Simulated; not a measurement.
## Photoemission of amorphous SiO

The cell holds 30 atoms: 15 Si and 15 O. Cell: a = 7.993 Å, b = 7.993 Å, c = 7.993 Å, α = 90.0°, β = 90.0°, γ = 90.0°. How the cell was made: glass; density 2.15 g/cm³; hottest run set to 3400 K; random start, relaxed, three short dynamics runs, relaxed.; then relaxed.

```
method                                                       : DFT, LDA, plane-wave PAW, default files, scalar-relativistic
program                                                      : unnamed code
settings of one run                                          : cutoff 420 eV, 2×2×2 k-mesh, Fermi-Dirac occupations, smearing width 0.03 eV, photon energies (21.2, 100, 1486.7, 9251.7) eV, gaussian fwhm 0.15 eV, lorentzian fwhm at zero 0.05 eV, sample temperature 77 K, light linear, analyser angle 30 deg from the beam (unpolarised) or the polarisation (linear), emission gaussian fwhm 0.2 eV, DOS method Gaussian, paw
cost                                                         : 7 runs, 9.6 min in all on 3 threads of Intel Xeon at 2.80GHz (Skylake/Cascade Lake), shared host (the runs of this entry)
notes                                                        : The dynamics last under a picosecond in a cell of a few dozen atoms, so the model holds more coordination defects than a real glass, and only a few sites got holes.
strongest listed peak within 13 eV of the zero, at 1486.7 eV : 10.9 eV binding, mostly Si 3s
strongest listed peak within 13 eV of the zero, at 21.2 eV   : 4.2 eV binding, mostly O 2p
spread of the Si level over the listed sites                 : 0.94 eV
spread of the O level over the listed sites                  : 0.71 eV
```

Over the listed sites the core levels spread as follows: Si 0.94 eV and O 0.71 eV. Among the sites run, the most bound Si 2p level is that of Si3, bonded to 2 Si and 2 O; the least bound, 0.94 eV shallower, that of Si2, bonded to 3 Si and 1 O. That is the order that electronegative neighbours give as a rule, though screening of the hole enters too.

### Amorphous C: valence band and core levels

The cell holds 36 atoms: 36 C. Cell: a = 6.512 Å, b = 6.512 Å, c = 6.512 Å, α = 90.0°, β = 90.0°, γ = 90.0°. How the cell was made: glass; density 2.6 g/cm³; hottest run set to 3500 K; random start, relaxed, three short dynamics runs, relaxed.; then relaxed.

```
method                                                       : DFT, PBEsol, plane-wave PAW, default files, scalar-relativistic
program                                                      : unnamed code
settings of one run                                          : cutoff 420 eV, 2×2×2 k-mesh, Fermi-Dirac occupations, smearing width 0.03 eV, photon energies (21.2, 100, 1486.7, 8047.8) eV, gaussian fwhm 0.45 eV, lorentzian fwhm at zero 0.05 eV, lorentzian slope 0.03 eV per eV, sample temperature 77 K, light linear, emission gaussian fwhm 0.3 eV, DOS method Gaussian, paw
cost                                                         : 7 runs, 6.7 min in all on 3 threads of Intel Xeon at 2.80GHz (Skylake/Cascade Lake), shared host (the runs of this entry)
notes                                                        : The dynamics last under a picosecond in a cell of a few dozen atoms, so the model holds more coordination defects than a real glass, and only a few sites got holes.
strongest listed peak within 13 eV of the zero, at 1486.7 eV : 7.2 eV binding, mostly C 2s
strongest listed peak within 13 eV of the zero, at 21.2 eV   : 4.6 eV binding, mostly C 2p
spread of the C level over the listed sites                  : 1.79 eV
```

Over the listed sites the core levels spread as follows: C 1.79 eV. Among the sites run, the most bound C 1s level is that of C1, bonded to 4 C; the least bound, 1.79 eV shallower, that of C6, bonded to 3 C.

[Logs are printed without paths, hosts, clocks, repeated set-up lines and the standing remarks that a program may print on its own settings, such as how far it seeks lower states.]

[Hosts, paths, dates, database ids (printed as entryN), source tags and the programs' standing remarks are cut or masked in the printed files.]

[Maps of the electrostatic potential energy from the program leave out the sawtooth potential of an applied field or a dipole correction, so their vacuum need not be flat; work functions include it.]
